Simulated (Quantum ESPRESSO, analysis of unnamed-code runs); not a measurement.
**Vibrations at Be_Si in Si (Fd-3m) from displaced atoms (Quantum ESPRESSO)**

Aim: the highest vibrational modes at Be_Si in Si (Fd-3m), charge −2, from forces under small displacements. Model: a cell of 64 host atoms with 1 Si taken out and 1 Be put in.

Calculated with Quantum ESPRESSO 7.5; Quantum ESPRESSO plane-wave DFT, PBE, GBRV 1.5 PBE potentials; relaxation and finite-displacement force constants of a defect supercell.

**1. Set-up**

The cell holds 64 atoms: 63 Si and 1 Be. Its edges and angles: a = 10.936 Å, b = 10.936 Å, c = 10.936 Å, α = 90.0°, β = 90.0°, γ = 90.0°. It derives from Si. Nearest the centre at fractional (0.500, 0.500, 0.500): Be57 at 0.04 Å, Si16 at 2.35 Å, Si23 at 2.36 Å, Si38 at 2.38 Å, Si61 at 2.40 Å, Si59 at 3.84 Å, Si50 at 3.84 Å, Si27 at 3.85 Å. The cell carries charge −2.

The host's cell was relaxed beforehand at this level; the supercell's shortest repeat is 10.9 Å, and it is sampled at the zone centre.

**2. Relaxation**

Harmonic modes want a structure without forces; the start is slightly displaced and has no symmetry.

pw.in

```
&CONTROL
  calculation = 'relax'
  prefix = 'pwscf'
  outdir = './tmp'
  pseudo_dir = './pseudo'
  tprnfor = .true.
  disk_io = 'low'
  nstep = 90
  forc_conv_thr = 0.00047
  etot_conv_thr = 0.0001
/
&SYSTEM
  ibrav = 0
  nat = 64
  ntyp = 2
  ecutwfc = 45
  ecutrho = 360
  nbnd = 137
  occupations = 'smearing'
  smearing = 'fd'
  degauss = 0.00073499
  tot_charge = -2
  nosym = .true.
/
&ELECTRONS
  conv_thr = 6d-08
  electron_maxstep = 100
  mixing_beta = 0.5
/
&IONS
  ion_dynamics = 'bfgs'
/
ATOMIC_SPECIES
Si    28.0850 si_pbe_v1.uspp.F.UPF
Be     9.0122 be_pbe_v1.4.uspp.F.UPF
CELL_PARAMETERS angstrom
  10.9364689377    0.0000000000    0.0000000000
   0.0000000000   10.9364689377    0.0000000000
   0.0000000000    0.0000000000   10.9364689377
ATOMIC_POSITIONS crystal
Si    -0.0010998954   -0.0018164350   -0.0003406423
Si     0.0005766650    0.2515581536    0.2501504687
Si     0.2492420122   -0.0010763717    0.2510269482
Si     0.2522421995    0.2503741182   -0.0016915816
Si     0.1236856838    0.1271945188    0.1252782650
Si     0.1226242768    0.3748852058    0.3734045683
Si     0.3741368950    0.1243306718    0.3740216494
Si     0.3757589906    0.3749134739    0.1241915609
Si     0.0005618420    0.0011381946    0.4977464984
Si    -0.0003521202    0.2486548482    0.7497625076
Si     0.2482314876    0.0000283781    0.7499480375
Si     0.2495825832    0.2485627082    0.4994566020
Si     0.1235031793    0.1231412528    0.6253083066
Si     0.1234784624    0.3766051288    0.8759828414
Si     0.3722598788    0.1253732405    0.8734889319
Si     0.3750453399    0.3750598438    0.6222727535
Si    -0.0003201525    0.4996491692    0.0013194394
Si    -0.0016204227    0.7510122672    0.2484926953
Si     0.2495456154    0.4988472424    0.2519870188
Si     0.2507793371    0.7533352618    0.0008804255
Si     0.1261589564    0.6261530452    0.1241679972
Si     0.1249039519    0.8768521365    0.3744561077
Si     0.3752589495    0.6249708908    0.3758355757
Si     0.3744995065    0.8747910269    0.1253324402
Si     0.0001413022    0.4988136398    0.5012286183
Si    -0.0017809421    0.7483526005    0.7482409883
Si     0.2513262584    0.4995054048    0.7486681674
Si     0.2484418809    0.7505776057    0.4985532250
Si     0.1232552711    0.6258421270    0.6233586461
Si     0.1245577574    0.8749907262    0.8743891968
Si     0.3749258070    0.6268362053    0.8742910498
Si     0.3732727874    0.8724807970    0.6247191514
Si     0.4995168591    0.0003635875   -0.0006367383
Si     0.4993435197    0.2490106737    0.2492871194
Si     0.7502197602   -0.0005216758    0.2501377618
Si     0.7526075883    0.2506571383   -0.0021616984
Si     0.6273776361    0.1254770420    0.1237087972
Si     0.6262440701    0.3750242157    0.3741561922
Si     0.8741311059    0.1236374508    0.3750659980
Si     0.8764659439    0.3745541722    0.1255771846
Si     0.5025725571   -0.0016658813    0.5003532068
Si     0.4995797040    0.2485471690    0.7485929912
Si     0.7499790355    0.0005950688    0.7492708938
Si     0.7500745998    0.2509905510    0.5004067509
Si     0.6261914314    0.1256328308    0.6256693280
Si     0.6275053343    0.3758547163    0.8751775772
Si     0.8759737290    0.1237393687    0.8745368183
Si     0.8760879483    0.3758651605    0.6271236677
Si     0.5000143644    0.4979943328    0.0026707618
Si     0.5014989657    0.7485478803    0.2518870218
Si     0.7500444423    0.4975120917    0.2494234603
Si     0.7493020089    0.7521819403   -0.0010863680
Si     0.6246521491    0.6246204065    0.1244802169
Si     0.6237462945    0.8753004904    0.3764768999
Si     0.8758558215    0.6237278813    0.3734229612
Si     0.8751631791    0.8740308844    0.1241356913
Be     0.4976962017    0.5026752121    0.5012571962
Si     0.4986642297    0.7512456629    0.7518412988
Si     0.7467225893    0.4992470905    0.7494678723
Si     0.7508891185    0.7498334031    0.4996839501
Si     0.6249199403    0.6275419435    0.6279625382
Si     0.6242801702    0.8737296028    0.8786929924
Si     0.8736562235    0.6242135460    0.8750501737
Si     0.8756628002    0.8764113818    0.6255362479
K_POINTS gamma
```

Launch:

```bash
> OMP_NUM_THREADS=1 mpirun -n 4 pw.x -in pw.in > pw.out
```

What it wrote:

```text
[shortened: banners, details of potentials and solvers, and blank lines are left out]
     gamma-point specific algorithms are used
     bravais-lattice index     =            0
     lattice parameter (alat)  =      20.6669  a.u.
     unit-cell volume          =    8827.3017 (a.u.)^3
     number of atoms/cell      =           64
     number of atomic types    =            2
     number of electrons       =       258.00
     number of Kohn-Sham states=          137
     kinetic-energy cutoff     =      45.0000  Ry
     charge density cutoff     =     360.0000  Ry
     scf convergence threshold =      6.0E-08
     mixing beta               =       0.5000
     number of iterations used =            8  plain     mixing
     energy convergence thresh.=      1.0E-04
     force convergence thresh. =      4.7E-04
     Exchange-correlation=  SLA  PW   PBX  PBC
                           (   1   4   3   4   0   0   0)
     nstep                     =           90
     crystal axes: (cart. coord. in units of alat)
               a(1) = (   1.000000   0.000000   0.000000 )
               a(2) = (   0.000000   1.000000   0.000000 )
               a(3) = (   0.000000   0.000000   1.000000 )
     PseudoPot. # 1 for Si read from file:
     si_pbe_v1.uspp.F.UPF
     Pseudo is Ultrasoft + core correction, Zval =  4.0
[...]
PseudoPot. # 2 for Be read from file:
     be_pbe_v1.4.uspp.F.UPF
     Pseudo is Ultrasoft, Zval =  4.0
[...]
atomic species   valence    mass     pseudopotential
     Si                4.00    28.08500     Si( 1.00)
     Be                4.00     9.01220     Be( 1.00)
     No symmetry found
     site n.     atom                  positions (alat units)
         1        Si     tau(   1) = (  -0.0010999  -0.0018164  -0.0003406  )
         2        Si     tau(   2) = (   0.0005767   0.2515582   0.2501505  )
         3        Si     tau(   3) = (   0.2492420  -0.0010764   0.2510269  )
         4        Si     tau(   4) = (   0.2522422   0.2503741  -0.0016916  )
[...]
number of k points=     1  Fermi-Dirac smearing, width (Ry)=  0.0007
                       cart. coord. in units 2pi/alat
        k(    1) = (   0.0000000   0.0000000   0.0000000), wk =   2.0000000
     Dense  grid:   509179 G-vectors     FFT dimensions: ( 125, 125, 125)
     Smooth grid:   180047 G-vectors     FFT dimensions: (  90,  90,  90)
     starting charge     255.9576, renormalised to     258.0000
     Self-consistent Calculation
     iteration #  1     ecut=    45.00 Ry     beta= 0.50
     total energy              =    -631.16774384 Ry
     estimated scf accuracy    <       2.07899172 Ry
     iteration #  2     ecut=    45.00 Ry     beta= 0.50
     total energy              =    -630.73320539 Ry
     estimated scf accuracy    <       2.02941633 Ry
     iteration #  3     ecut=    45.00 Ry     beta= 0.50
     total energy              =    -631.25878160 Ry
     estimated scf accuracy    <       1.02188070 Ry
[...]
estimated scf accuracy    <       0.00000962 Ry
[... 122 further cycles ...]
     iteration #  5     ecut=    45.00 Ry     beta= 0.50
     total energy              =    -631.33886591 Ry
     estimated scf accuracy    <          9.0E-09 Ry
     iteration #  6     ecut=    45.00 Ry     beta= 0.50
     total energy              =    -631.33886591 Ry
     estimated scf accuracy    <          7.4E-10 Ry
     iteration #  7     ecut=    45.00 Ry     beta= 0.50
     End of self-consistent calculation
          k = 0.0000 0.0000 0.0000 ( 22513 PWs)   bands (ev):
   -91.9912  -5.8743  -4.8549  -4.8544  -4.8162  -4.8159  -4.8156  -4.6910
    -3.9301  -3.9296  -3.8943  -3.8940  -3.8936  -3.8916  -3.8913  -3.8907
    -3.8419  -3.8414  -3.8410  -3.7918  -3.5409  -3.5407  -3.5405  -2.9773
    -1.8657  -1.8455  -1.8451  -1.8449  -1.8345  -1.8344  -1.6866  -1.6863
[...]
7.0600
     the Fermi energy is     6.3846 ev
!    total energy              =    -631.33886591 Ry
     estimated scf accuracy    <          2.9E-10 Ry
     smearing contrib. (-TS)   =      -0.00000000 Ry
     internal energy E=F+TS    =    -631.33886591 Ry
     The total energy is F=E-TS. E is the sum of the following terms:
     one-electron contribution =     135.57821973 Ry
     hartree contribution      =      43.97824510 Ry
     xc contribution           =    -277.41163760 Ry
     ewald contribution        =    -533.48369315 Ry
     convergence has been achieved in   7 iterations
     Forces acting on atoms (cartesian axes, Ry/au):
     atom    1 type  1   force =    -0.00002128   -0.00004954   -0.00000064
     atom    2 type  1   force =     0.00004434   -0.00012002   -0.00001925
     atom    3 type  1   force =    -0.00024426    0.00033129   -0.00028554
     atom    4 type  1   force =    -0.00022226   -0.00011265    0.00024076
[...]
Total force =     0.002429     Total SCF correction =     0.000032
     Energy error            =      1.1E-05 Ry
     Gradient error          =      4.9E-04 Ry/Bohr
     number of scf cycles    =  16
     number of bfgs steps    =  15
     energy             old  =    -631.3388546574 Ry
     energy             new  =    -631.3388659106 Ry
     CASE: energy            _new < energy            _old
     new trust radius        =       0.0022031067 bohr
     new conv_thr            =       0.0000000006 Ry
ATOMIC_POSITIONS (crystal)
Si              -0.0001490826       -0.0001504710       -0.0000720906
Si              -0.0000753375        0.2504310447        0.2503719510
Si               0.2504605411       -0.0000575737        0.2504214729
Si               0.2503226528        0.2506285408       -0.0001284847
[...]
Self-consistent Calculation
     iteration #  1     ecut=    45.00 Ry     beta= 0.50
     total energy              =    -631.33887588 Ry
     estimated scf accuracy    <       0.00000345 Ry
     iteration #  2     ecut=    45.00 Ry     beta= 0.50
     total energy              =    -631.33887610 Ry
     estimated scf accuracy    <       0.00000087 Ry
     iteration #  3     ecut=    45.00 Ry     beta= 0.50
     total energy              =    -631.33887615 Ry
     estimated scf accuracy    <       0.00000071 Ry
[...]
estimated scf accuracy    <       0.00000008 Ry
     iteration #  5     ecut=    45.00 Ry     beta= 0.50
     total energy              =    -631.33887628 Ry
     estimated scf accuracy    <          9.6E-09 Ry
     iteration #  6     ecut=    45.00 Ry     beta= 0.50
     total energy              =    -631.33887628 Ry
     estimated scf accuracy    <          6.2E-10 Ry
     iteration #  7     ecut=    45.00 Ry     beta= 0.50
     End of self-consistent calculation
          k = 0.0000 0.0000 0.0000 ( 22513 PWs)   bands (ev):
   -91.9905  -5.8746  -4.8547  -4.8543  -4.8166  -4.8163  -4.8161  -4.6912
    -3.9296  -3.9293  -3.8946  -3.8945  -3.8941  -3.8917  -3.8914  -3.8910
    -3.8421  -3.8418  -3.8416  -3.7914  -3.5405  -3.5403  -3.5401  -2.9765
    -1.8657  -1.8458  -1.8455  -1.8455  -1.8351  -1.8350  -1.6865  -1.6863
[...]
7.0600
     the Fermi energy is     6.3846 ev
!    total energy              =    -631.33887628 Ry
     estimated scf accuracy    <          4.0E-10 Ry
     smearing contrib. (-TS)   =      -0.00000000 Ry
     internal energy E=F+TS    =    -631.33887628 Ry
     The total energy is F=E-TS. E is the sum of the following terms:
     one-electron contribution =     135.58431073 Ry
     hartree contribution      =      43.97507648 Ry
     xc contribution           =    -277.41176939 Ry
     ewald contribution        =    -533.48649410 Ry
     convergence has been achieved in   7 iterations
     Forces acting on atoms (cartesian axes, Ry/au):
     atom    1 type  1   force =     0.00002137    0.00003725    0.00000274
     atom    2 type  1   force =    -0.00012775   -0.00014452    0.00003804
     atom    3 type  1   force =    -0.00010069    0.00029031   -0.00027870
     atom    4 type  1   force =    -0.00016204   -0.00008188    0.00024937
[...]
Total force =     0.002194     Total SCF correction =     0.000039
     Energy error            =      1.0E-05 Ry
     Gradient error          =      4.0E-04 Ry/Bohr
     bfgs converged in  17 scf cycles and  16 bfgs steps
     (criteria: energy <  1.0E-04 Ry, force <  4.7E-04 Ry/Bohr)
     End of BFGS Geometry Optimization
     Final energy             =    -631.3388762807 Ry
Begin final coordinates
ATOMIC_POSITIONS (crystal)
Si              -0.0001490826       -0.0001504710       -0.0000720906
Si              -0.0000753375        0.2504310447        0.2503719510
Si               0.2504605411       -0.0000575737        0.2504214729
Si               0.2503226528        0.2506285408       -0.0001284847
[...]
End final coordinates
   JOB DONE.
```

Elapsed: 12 min, on 4 MPI ranks of Arm Neoverse V2, shared host; peak memory 3.6 GiB.

The steps of the relaxation:

```tsv
step	energy less that of the first step (eV)
0	0.0000
1	-0.2853
2	-0.4647
3	-0.6034
4	-0.6567
5	-0.6837
6	-0.7095
7	-0.7147
8	-0.7167
9	-0.7178
10	-0.7183
11	-0.7187
12	-0.7190
13	-0.7193
14	-0.7195
15	-0.7197
16	-0.7198
```

The atoms that moved most (Å):

```tsv
atom	dx	dy	dz	length
Si61	-0.085	-0.111	-0.118	0.183
Si38	-0.101	0.088	0.095	0.164
Si23	0.078	-0.084	0.075	0.137
Si16	0.085	0.085	-0.057	0.133
Si58	0.046	-0.040	-0.047	0.077
Si34	0.039	0.038	0.035	0.065
Si12	0.032	0.043	0.037	0.065
Si60	-0.036	-0.026	0.035	0.057
```

From the first step to the last the energy fell by 0.720 eV, and the largest move was 0.18 Å (Si61).

**3. Displaced atoms**

Forces at +u and −u give one row of force constants by a central difference; the threshold is tighter, since small differences of forces are read.

5 atoms, the light atom and those nearest to it (Si16, Si23, Si38, Be57 and Si61) are moved by ±0.015 Å along x, y and z, one at a time: 30 runs. The first:

pw.in

```
&CONTROL
  calculation = 'scf'
  prefix = 'pwscf'
  outdir = './tmp'
  pseudo_dir = './pseudo'
  tprnfor = .true.
  disk_io = 'low'
/
&SYSTEM
  ibrav = 0
  nat = 64
  ntyp = 2
  ecutwfc = 45
  ecutrho = 360
  nbnd = 137
  occupations = 'smearing'
  smearing = 'fd'
  degauss = 0.00073499
  tot_charge = -2
  nosym = .true.
/
&ELECTRONS
  conv_thr = 1d-09
  electron_maxstep = 100
  mixing_beta = 0.5
  startingpot = 'file'
  startingwfc = 'file'
/
ATOMIC_SPECIES
Si    28.0850 si_pbe_v1.uspp.F.UPF
Be     9.0122 be_pbe_v1.4.uspp.F.UPF
CELL_PARAMETERS angstrom
  10.9364689377    0.0000000000    0.0000000000
   0.0000000000   10.9364689377    0.0000000000
   0.0000000000    0.0000000000   10.9364689377
ATOMIC_POSITIONS crystal
Si    -0.0001490826   -0.0001504710   -0.0000720906
Si    -0.0000753375    0.2504310447    0.2503719510
[... 13 atom lines left out ...]
Si     0.3841652968    0.3828341089    0.6170904092
[... 6 atom lines left out ...]
Si     0.3824077327    0.6172527923    0.3826583536
[... 14 atom lines left out ...]
Si     0.6170324092    0.3830387698    0.3828029027
[... 18 atom lines left out ...]
Be     0.4998233192    0.5003303567    0.4999628705
[... 1 atom line left out ...]
Si     0.7472570916    0.5029073996    0.7474854323
[... 1 atom line left out ...]
Si     0.6171256474    0.6173668254    0.6171928592
[... 2 atom lines left out ...]
Si     0.8744615312    0.8745199961    0.6239098807
K_POINTS gamma
```

What it wrote:

```text
[shortened: banners, details of potentials and solvers, and blank lines are left out]
[banner, memory and clock lines left out]
     gamma-point specific algorithms are used
     bravais-lattice index     =            0
     lattice parameter (alat)  =      20.6669  a.u.
     unit-cell volume          =    8827.3017 (a.u.)^3
     number of atoms/cell      =           64
     number of atomic types    =            2
     number of electrons       =       258.00
     number of Kohn-Sham states=          137
     kinetic-energy cutoff     =      45.0000  Ry
     charge density cutoff     =     360.0000  Ry
     scf convergence threshold =      1.0E-09
     mixing beta               =       0.5000
     number of iterations used =            8  plain     mixing
     Exchange-correlation=  SLA  PW   PBX  PBC
                           (   1   4   3   4   0   0   0)
     crystal axes: (cart. coord. in units of alat)
               a(1) = (   1.000000   0.000000   0.000000 )
[...]
The initial density is read from file :
     ./tmp/pwscf.save/charge-density
     Self-consistent Calculation
     iteration #  1     ecut=    45.00 Ry     beta= 0.50
     total energy              =    -631.33744446 Ry
     estimated scf accuracy    <       0.00354931 Ry
     iteration #  2     ecut=    45.00 Ry     beta= 0.50
[...]
total energy              =    -631.33878633 Ry
     estimated scf accuracy    <          2.5E-09 Ry
     iteration # 11     ecut=    45.00 Ry     beta= 0.50
[...]
k = 0.0000 0.0000 0.0000 ( 22513 PWs)   bands (ev):
   -91.9825  -5.8743  -4.8547  -4.8542  -4.8169  -4.8159  -4.8148  -4.6909
[...]
the Fermi energy is     6.3863 ev
!    total energy              =    -631.33878633 Ry
     estimated scf accuracy    <          4.6E-10 Ry
[...]
convergence has been achieved in  11 iterations
     Forces acting on atoms (cartesian axes, Ry/au):
     atom    1 type  1   force =     0.00001739    0.00005798   -0.00001829
[...]
Total force =     0.008082     Total SCF correction =     0.000042
```

Elapsed: 51 s, on 4 MPI ranks; peak memory 2.8 GiB; 3.4 min of CPU time.

Force on Be57 when it is itself moved (eV/Å):

```tsv
move	Fx	Fy	Fz
−x	0.1396	-0.0049	-0.0008
+x	-0.1398	-0.0050	-0.0013
−y	0.0000	0.1346	-0.0010
+y	-0.0002	-0.1446	-0.0011
−z	0.0002	-0.0049	0.1386
+z	-0.0004	-0.0050	-0.1407
```

The 30 runs took 26 min together.

**4. The modes**

The force constants among the moved atoms are symmetrised, corrected on the diagonal by the sum over all atoms, weighted by the masses and diagonalised.

Frequencies (cm⁻¹): 231, 232, 232, 327, 327, 327, 330, 336, 337, 337, 337, 337, 575, 576, 576.

The highest, neighbours within 1.3 cm⁻¹ together:

```tsv
mode (cm⁻¹)	modes	mostly on	share
576	3	Be57	0.82
337	5	4 Si atoms	1.00
330	1	4 Si atoms	1.00
327	3	4 Si atoms	1.00
```

**5. What came out**

```json
{
  "atoms displaced": "5",
  "highest modes": "576 (3 modes), 337 (5 modes), 330, 327 (3 modes) cm⁻¹",
  "highest mode lies on": "Be57, share 0.82"
}
```

**Reading.** The highest mode lies at 576 cm⁻¹, with a share of 0.82 on Be57. In the relaxed cell the nearest neighbours of Be57 are Si61 at 2.22 Å, Si23 at 2.22 Å and Si16 at 2.22 Å. The host's spectrum isn't part of this session; modes inside it are discrete here only because the other atoms are held. The runs told in this session's steps took 38 min of wall time together, on 4 MPI ranks. Limits: harmonic modes at zero temperature, one cell at the zone centre, and PBE's own bond lengths, which move frequencies by a few per cent; hydrogen in a bridge or a short hydrogen bond is strongly anharmonic, and modes on the outer displaced atoms depend on the cut.

[Logs are printed without paths, hosts, clocks, repeated set-up lines and the standing remarks that a program may print on its own settings, such as how far it seeks lower states.]

[Hosts, paths, dates, database ids (printed as entryN), source tags and the programs' standing remarks are cut or masked in the printed files.]
